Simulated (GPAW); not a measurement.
## In2STe monolayer: dipole along the normal against field, fitted and tested on a withheld row

System: In2STe monolayer, 1 Te, 2 In and 1 S in the cell. Cell as run: a = 4.146, b = 4.146, c = 23.354 Å, angles 90.0, 90.0, 120.0°, 4 atoms. From the study “In2STe monolayer in an electric field”.

Method: GPAW, PAW setups; layer in a repeated cell with vacuum, relaxation of atoms and in-plane cell; induced dipole against applied field (GPAW 26.7.0). Settings shared by all rows: cutoff 400 eV. The levels nearest the Fermi level on the mesh lie 0.898 eV apart, so the slab is gapped there: the smearing puts the Fermi level inside the gap, and from either face the ionisation energy is the work function plus 0.47 eV. Both are Kohn-Sham levels on the mesh, and semilocal gaps are too small, so the affinity tends to come out too large and the ionisation energy too small. The relaxation of atoms and cell ran in a fully periodic cell without the dipole layer, so the atoms of this polar layer felt a small spurious field. The layer's cell and atoms come from the relaxation; spin-orbit coupling and temperature are left out.

Results; the value marked ? is withheld:

| field (V/Å) | dipole along the normal (e·Å) |
| --- | --- |
| -0.2 | ? |
| -0.1 | -0.1023 |
| -0.05 | -0.0721 |
| 0 | -0.0421 |
| 0.05 | -0.0117 |
| 0.1 | 0.0185 |
| 0.2 | 0.0790 |
| 0.3 | 0.1396 |

**Question.** Choose a law, fit it, and give the withheld dipole along the normal (field = -0.2 V/Å).

**Law.** In a weak field the induced dipole is proportional to the field, so the points should lie on a straight line whose intercept is the permanent dipole. In symbols, p = c0 + c1 F, with dipole along the normal in e·Å.

**Fit.** Least squares on 7 rows: the means are 0.0714286 for F and 0.00127143 for the value; the sums about the means are Sxx = 0.119286 and Sxy = 0.0721443. So c1 = Sxy/Sxx = 0.604802 and c0 = 0.00127143 − c1 × 0.0714286 = -0.041929.

| field (V/Å) | computed | fit | computed − fit |
| --- | --- | --- | --- |
| -0.1 | -0.1023 | -0.10241 | 0.00011 |
| -0.05 | -0.0721 | -0.07217 | 0.00007 |
| 0 | -0.0421 | -0.04193 | -0.00017 |
| 0.05 | -0.0117 | -0.01169 | -0.00001 |
| 0.1 | 0.0185 | 0.01855 | -0.00005 |
| 0.2 | 0.0790 | 0.07903 | -0.00003 |
| 0.3 | 0.1396 | 0.13951 | 0.00009 |

The slope, 0.605 e Å²/V, is the response of the cell; times 14.40 eV Å it is a polarisability volume α of 8.71 Å³. Over the cell's area of 14.89 Å², 4πα/A = 7.35 Å, which in a slab model is d (1 − 1/ε).

**Prediction.** At field = -0.2 V/Å the law predicts -0.16289 e·Å. The computed value is -0.1627 e·Å, 0.00019 above the prediction (0.1 % of it). The row lies beyond the fitted rows, so this is an extrapolation. The miss is 2.1 times the rms residual of the fit, 0.00009.

Wall times in the study that this comes from, which may hold more runs than are used here (GPAW, whole script, PBE, In2TeS, 4 atoms, k-mesh 9×9, cutoff 400 eV): 8 runs, 35 s to 1.8 min each, on 1 thread of Arm Neoverse V2, shared host.

[Hosts, paths, dates, database ids (printed as entryN), source tags and the programs' standing remarks are cut or masked in the printed files.]
